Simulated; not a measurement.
# Moving the knobs of a GW run on AsP (puckered monolayer)

A base run on AsP (puckered monolayer), then changed inputs.

Program: an electronic-structure code. Level of theory: G0W0 on PBEsol, plane waves, PAW; PAW set soft_1. Results are calculated unless marked as measured.

### 1. The starting structure

The cell holds 4 atoms: 2 P and 2 As. Cell: a = 4.368 Å, b = 3.507 Å, c = 28.000 Å, α = 90.0°, β = 90.0°, γ = 90.0°. Vacuum lies along c.

The structure was relaxed with PBEsol. The runs that relaxed it are not among those shown. The Coulomb interaction is cut off across the vacuum.

### 2. The base run: 4×4×1 mesh, 386 empty bands, screening to 54 eV, PAW set soft_1 files

Now the one-shot GW correction: screening in the RPA, then the self-energy of the levels asked for. This step takes PAW set soft_1 files.

File input.yaml:

```yaml
crystal:
  lattice:
    - [4.3684249849, 0.0, 0.0]
    - [0.0, 3.5070573248, 0.0]
    - [0.0, 0.0, 28.0]
  atoms:
    - { symbol: P, position: [0.0561186001, 0.0, 0.5382768935] }
    - { symbol: As, position: [0.4195760041, 0.5, 0.5427027093] }
    - { symbol: As, position: [0.5804239959, 0.5, 0.4572972907] }
    - { symbol: P, position: [0.9438813999, 0.0, 0.4617231065] }
  periodic: [true, true, false]
kpoints:
  mp_grid: { grid: [4, 4, 1] }
hamiltonian:
  xc: pbesol
  pseudopotentials: { kind: paw, paw: { folder: soft_1 }, xc_functional: pbe }
scf:
  occupations: { method: fixed }
gw:
  n_empty_bands: 386
  ecut_chi: 54.0
  qp_bands: [v2, c2]
  qp_kpoints: band_edges
  screening: { model: contour_deformation }
```

Launch:

```
$ dft run input.yaml --threads 4 --pin off --max-ram 17510MiB --backend cpu --events-out ev --progress --plain --runs-dir out
```

Numbers of over 12 decimals in the logs are rounded to 6 here.

The log of the run:

```text
Engine: dft, aarch64-unknown-linux-gnu
Pseudopotentials: kind: paw
Pseudopotential: P, paw, valence charge 5, recommended cutoff 420 eV (normal), soft_1/P.paw
Pseudopotential: As, paw, valence charge 15, recommended cutoff 420 eV (normal), soft_1/As.paw
Functional definition: PBEsol
  exchange = pbesol_x
  correlation = pbesol_c
Crystal: 4 atoms, lattice volume = 428.969 Å³
Basis set: ecut = 420 eV, 8397 PW (Γ)
Bands: 24, of which v1, the nominal top of the filled ones, is band 20 counted from 1 (19 counted from 0)
Symmetry: 4 space group operations
Space group: P2/m (ITA 10), of the structure as read, at distance tolerance 7.5e-5 Å
k-points: 9 of 16
Non-local potential: P, projectors of the file, l = 0: 2, l = 1: 2, l = 2: 1
Non-local potential: As, projectors of the file, l = 0: 2, l = 1: 2, l = 2: 3, l = 3: 1
PAW form: soft (Blöchl's): semilocal exchange-correlation on the pseudo side does not see the compensation charge
PAW frozen core: P, regenerated for the run's functional, and the local potential with it (the file was generated under x = pbe(κ = 0.804, μ = 0.219515), c = pbe(β = 0.066725))
PAW frozen core: As, regenerated for the run's functional, and the local potential with it (the file was generated under x = pbe(κ = 0.804, μ = 0.219515), c = pbe(β = 0.066725))
PAW one-centre angular grid: P, 110 points (default); XC on 64 Gauss nodes
PAW one-centre angular grid: As, 590 points (default); XC on 64 Gauss nodes
Initial density: superposition of atomic densities (neutral atoms: chi_scale 0, normalization atom)
Initial wavefunctions: pseudopotential atomic-orbital guess
Functional: x = pbesol(κ = 0.804, μ = 0.123457), c = pbesol(β = 0.046)
iter 1 solved again at ethr=2.07e-3 eV; its pass at ethr=3.10e-3 eV (dr2=8.30e-1 eV) is discarded
SCF iter   1: F=—  HF=-11105.908248 eV  |F-HF|=—  |Δ(HF+E_count)|=         —  Δρ=1.47e-2  dr2=8.37e-1  ethr=2.07e-3  ⟨swp⟩=1.6  Hψ=1428  notcnv=0  defer=13
preconditioner: auto → Resta (q_TF=auto, 1.837 Å⁻¹)  ε∞=1.9  [insulator: Δε(μ)=0.891 eV  Ē_g=8.637 eV  n_scr=44 (ndim 8)  ℏωp=8.0 eV  f_vac=0.755  ε∞_Penn≈1.9  vacuum switching on, ρ_ref=5.4e-3 e/Å³]
SCF iter   2: F=—  HF=-11105.717506 eV  |F-HF|=—  |Δ(HF+E_count)|=   1.91e-1  Δρ=7.39e-3  dr2=1.66e-1  ethr=2.07e-3  ⟨swp⟩=2.9  Hψ=343  notcnv=0  defer=17
SCF iter   3: F=—  HF=-11105.686840 eV  |F-HF|=—  |Δ(HF+E_count)|=   3.07e-2  Δρ=1.93e-3  dr2=2.80e-2  ethr=4.16e-4  ⟨swp⟩=3.3  Hψ=390  notcnv=0  defer=18
SCF iter   4: F=—  HF=-11105.680730 eV  |F-HF|=—  |Δ(HF+E_count)|=   6.11e-3  Δρ=3.84e-4  dr2=4.80e-4  ethr=6.99e-5  ⟨swp⟩=3.6  Hψ=390  notcnv=0  defer=18
SCF iter   5: F=—  HF=-11105.681199 eV  |F-HF|=—  |Δ(HF+E_count)|=   4.68e-4  Δρ=1.00e-4  dr2=7.88e-5  ethr=1.20e-6  ⟨swp⟩=3.1  Hψ=474  notcnv=0  defer=18
[...]
E_band       = -1021.405229
  E_kinetic    = 329.103957
  E_local      = -57041.419353  (includes V_loc(G=0)·N_el)
  E_nonlocal   = -717.527829
  E_hartree    = 28458.952976
  E_xc         = -282.436569
  E_vxc        = -267.009410  (∫ρ·V_xc dr)
  E_paw        = -5028.880915  (= ΣΔE_a)
  E_vpaw       = -242.427070  (= ΣTr[D̂ρ^β])
  E_aug_tail   = -0.000013  (compensation charges beyond the density's cutoff)
  E_ewald      = 23174.501495
  E_core_change = 2.025053  (= ΣΔE_core)
  E_smearing   = -0.000000  (= −TS)
  E_closure    = -0.000000  (closes the sum)
  Σ components = -11105.681198   (vs F -11105.681198, Δ=0.00e0)
--- Band table (eV; the first three rows and the last of 9) ---
  k-point 0: bands = [... 16 lower, -7.9831, -6.5473, -6.1312, -4.6785, -4.0097, -2.9824, -2.0258, -1.2037]
  k-point 1: bands = [... 16 lower, -8.4495, -7.0052, -6.2633, -5.2953, -3.3623, -3.3405, -1.8580, -1.1006]
  k-point 2: bands = [... 16 lower, -7.3271, -6.9381, -6.9197, -6.2700, -3.4255, -3.2684, -3.0671, -2.9524]
  k-point 8: bands = [... 16 lower, -9.3711, -8.9884, -6.3298, -6.1150, -2.3271, -1.8852, -0.0357, 0.0539]
--- G₀W₀: contour deformation, 7 samples at zero and on the imaginary axis and 1 off it, 16 q-points, 386 empty bands' worth ---
  eigenvalues of the whole cell's RPA ε∞ on this k-mesh (on a slab, of 1 + 4πα/V) = 1.1650, 3.6148, 7.1416; static W/v taken at q = 0 is 0.427532
  gw.qp_kpoints: band_edges: 6 of 9 stored k-points solved, in 1 pass; an edge of the gap read off the rows below is read off those points alone
    valence top: of the k-points left out ik 4 came nearest to being solved in a further pass, in band 20 (counted from 1, as in the quasiparticle table): it holds the edge there only if its correction is more favourable than any solved in that band by at least 0.853 eV; those differ by 0.175 eV
    conduction bottom: of the k-points left out ik 4 came nearest to being solved in a further pass, in band 21 (counted from 1, as in the quasiparticle table): it holds the edge there only if its correction is more favourable than any solved in that band by at least 1.178 eV; those differ by 0.123 eV
    ik  band        ε_KS         Σx   Σc(E_QP)       V_xc       Z   E_QP_lin       E_QP  E_QP is
     0    19     -6.1312   -16.6301     1.7345   -14.7700  0.6573    -6.2590    -6.2567  root
     0    20     -4.6785   -15.7263     1.2969   -14.2872  0.6633    -4.8234    -4.8206  root
     0    21     -4.0097    -7.5721    -3.1435   -11.0752  0.6795    -3.6227    -3.6501  root
     0    22     -2.9824    -7.5505    -4.0557   -12.0611  0.6713    -2.4718    -2.5274  root
     1    19     -6.2633   -15.2176     1.8408   -13.1516  0.6482    -6.4971    -6.4885  root
     1    20     -5.2953   -15.5797     1.4576   -13.9666  0.6574    -5.4542    -5.4506  root
     1    21     -3.3623    -7.5620    -3.3895   -11.3406  0.6758    -2.9402    -2.9732  root
     1    22     -3.3405    -8.9900    -3.5268   -12.9879  0.6711    -2.8085    -2.8694  root
[...]
6    19     -5.5197   -15.4150     0.9235   -14.4530  0.6630    -5.5584    -5.5582  root
     6    20     -5.0850   -14.4213     0.6183   -13.7422  0.6687    -5.1462    -5.1458  root
     6    21     -3.0886   -10.2595    -3.3218   -14.0637  0.6653    -2.5413    -2.6062  root
     6    22     -2.6321   -10.2698    -3.4838   -14.2578  0.6626    -2.0522    -2.1279  root
[key lines of the parts left out:]
SCF converged after 8 iterations
Free energy (F): -11105.681198 eV
Fermi energy:    -4.678522 eV
```

Elapsed: 2.1 min, on 4 threads of Arm Neoverse V1, shared host; peak memory 2.6 GiB.

In the SCF lines HF is the Harris–Foulkes energy and dr2 the Hartree energy of the density residual, in eV; the loop may stop once dr2 is under the threshold and the program's other checks hold. Hψ counts applications of the Hamiltonian.

This step gave:

```
bands summed                                 : 406
plane waves in the screening matrix          : 385
q-points in the mesh                         : 16
G0W0 gap on the mesh                         : 1.170 eV
k of the valence top                         : 0, 0, 0
k of the conduction bottom                   : 0, 0, 0
starting gap on the mesh                     : 0.6688 eV
Z at the valence top                         : 0.6633
Z at the conduction bottom                   : 0.6795
least direct G0W0 gap on the computed points : 1.170 eV
```

The gap on the mesh goes from 0.67 eV to 1.17 eV, a correction of +0.50 eV. Between the two edge states, bare exchange in place of the xc potential would open the gap by 4.94 eV, and correlation takes back 4.44 eV.

### 3. Variant: frequency model

Changes to input.yaml since step 2:

```diff
@@ -23,2 +23,2 @@
   qp_kpoints: band_edges
-  screening: { model: contour_deformation }
+  screening: { model: godby_needs }
```

The log of the run:

```text
[...]
Crystal: 4 atoms, lattice volume = 428.969 Å³
Basis set: ecut = 420 eV, 8397 PW (Γ)
Bands: 24, of which v1, the nominal top of the filled ones, is band 20 counted from 1 (19 counted from 0)
[... 1 set-up line as in the run before ...]
[...]
k-points: 9 of 16
[...]
SCF iter   8: F=-11105.681198 eV  HF=-11105.681198 eV  |F-HF|=3.84e-8  |Δ(HF+E_count)|=   2.59e-7  Δρ=2.24e-6  dr2=3.76e-8  ethr=2.50e-10  ⟨swp⟩=12.9  Hψ=1167  notcnv=0
SCF 1 converged in 8 iterations: F = -11105.681198 eV  dr2 = 3.76e-8
[...]
NSCF: frozen V_eff on 9 k-points
G₀W₀ screening: q 1/9
[... further progress lines ...]
SCF converged after 8 iterations
Free energy (F): -11105.681198 eV
[...]
Internal energy: -11105.681198 eV  (E = F + TS)
E sigma→0 (E₀):  -11105.681198 eV
Fermi energy:    -4.678522 eV
[...]
--- Band table (eV; the first three rows and the last of 9) ---
  k-point 0: bands = [... 16 lower, -7.9831, -6.5473, -6.1312, -4.6785, -4.0097, -2.9824, -2.0258, -1.2037]
  k-point 1: bands = [... 16 lower, -8.4495, -7.0052, -6.2633, -5.2953, -3.3623, -3.3405, -1.8580, -1.1006]
  k-point 2: bands = [... 16 lower, -7.3271, -6.9381, -6.9197, -6.2700, -3.4255, -3.2684, -3.0671, -2.9524]
  k-point 8: bands = [... 16 lower, -9.3711, -8.9884, -6.3298, -6.1150, -2.3271, -1.8852, -0.0357, 0.0539]
--- G₀W₀: ω_p = 28.6979 eV, 16 q-points, 386 empty bands' worth ---
[...]
GN-PPA: 917810/2401395 pairs with Re ω̃² < 0 across q-mesh
[...]
0    19     -6.1312   -16.6301     1.7023   -14.7700  0.7522    -6.2892    -6.2890  root
     0    20     -4.6785   -15.7263     1.2629   -14.2872  0.7544    -4.8551    -4.8547  root
     0    21     -4.0097    -7.5721    -3.1036   -11.0752  0.7712    -3.6084    -3.6102  root
     0    22     -2.9824    -7.5505    -3.9804   -12.0611  0.7655    -2.4486    -2.4521  root
     1    19     -6.2633   -15.2176     1.7540   -13.1516  0.7492    -6.5766    -6.5753  root
     1    20     -5.2953   -15.5797     1.4086   -13.9666  0.7511    -5.5002    -5.4997  root
     1    21     -3.3623    -7.5620    -3.3333   -11.3406  0.7697    -2.9146    -2.9170  root
     1    22     -3.3405    -8.9900    -3.4376   -12.9879  0.7629    -2.7766    -2.7802  root
[...]
6    19     -5.5197   -15.4150     0.8951   -14.4530  0.7548    -5.5866    -5.5866  root
     6    20     -5.0850   -14.4213     0.5851   -13.7422  0.7609    -5.1791    -5.1790  root
     6    21     -3.0886   -10.2595    -3.2101   -14.0637  0.7576    -2.4905    -2.4945  root
     6    22     -2.6321   -10.2698    -3.3443   -14.2578  0.7593    -1.9835    -1.9883  root
```

It took 2 min on 4 threads; peak memory 2.6 GiB; 7.5 min of CPU time.

The G0W0 gap on the mesh is 1.245 eV.

Against the base:

| setting | base | variant |
| --- | --- | --- |
| frequency model | contour deformation | plasmon pole |

| quantity | variant | base |
| --- | --- | --- |
| starting gap on the mesh | 0.669 | 0.669 |
| G0W0 gap on the mesh | 1.245 | 1.170 |
| least direct G0W0 gap on the computed points | 1.245 | 1.170 |
| Z at the valence top | 0.754 | 0.663 |
| Z at the conduction bottom | 0.771 | 0.680 |

### 4. Summary of results

| Quantity | Value |
| --- | --- |
| base | 1.17 eV, 2.1 min |
| frequency model | 1.24 eV, 2 min |

What this shows: Frequency model: the gap moves by +0.07 eV. All runs here use a coarse mesh and modest cutoffs; they test settings and are not final values. The mesh in the plane is coarse for a sheet; gap and any exciton binding can still move on denser ones. The many-body steps are scalar-relativistic: spin-orbit coupling is not in them.

[Paths, hosts, dates, memory and timing lines, banners, echoed tables and standing remarks are left out of the program output.]

[Logs are printed without paths, hosts, clocks, repeated set-up lines and the standing remarks that a program may print on its own settings, such as how far it seeks lower states.]

[Runs of the session that timed out or met a known fault of the program may be left out.]

[Cells called generated may have been cut or substituted from an entry of the Crystallography Open Database or the Materials Project.]

[Hosts, paths, dates, database ids (printed as entryN), source tags and the programs' standing remarks are cut or masked in the printed files.]
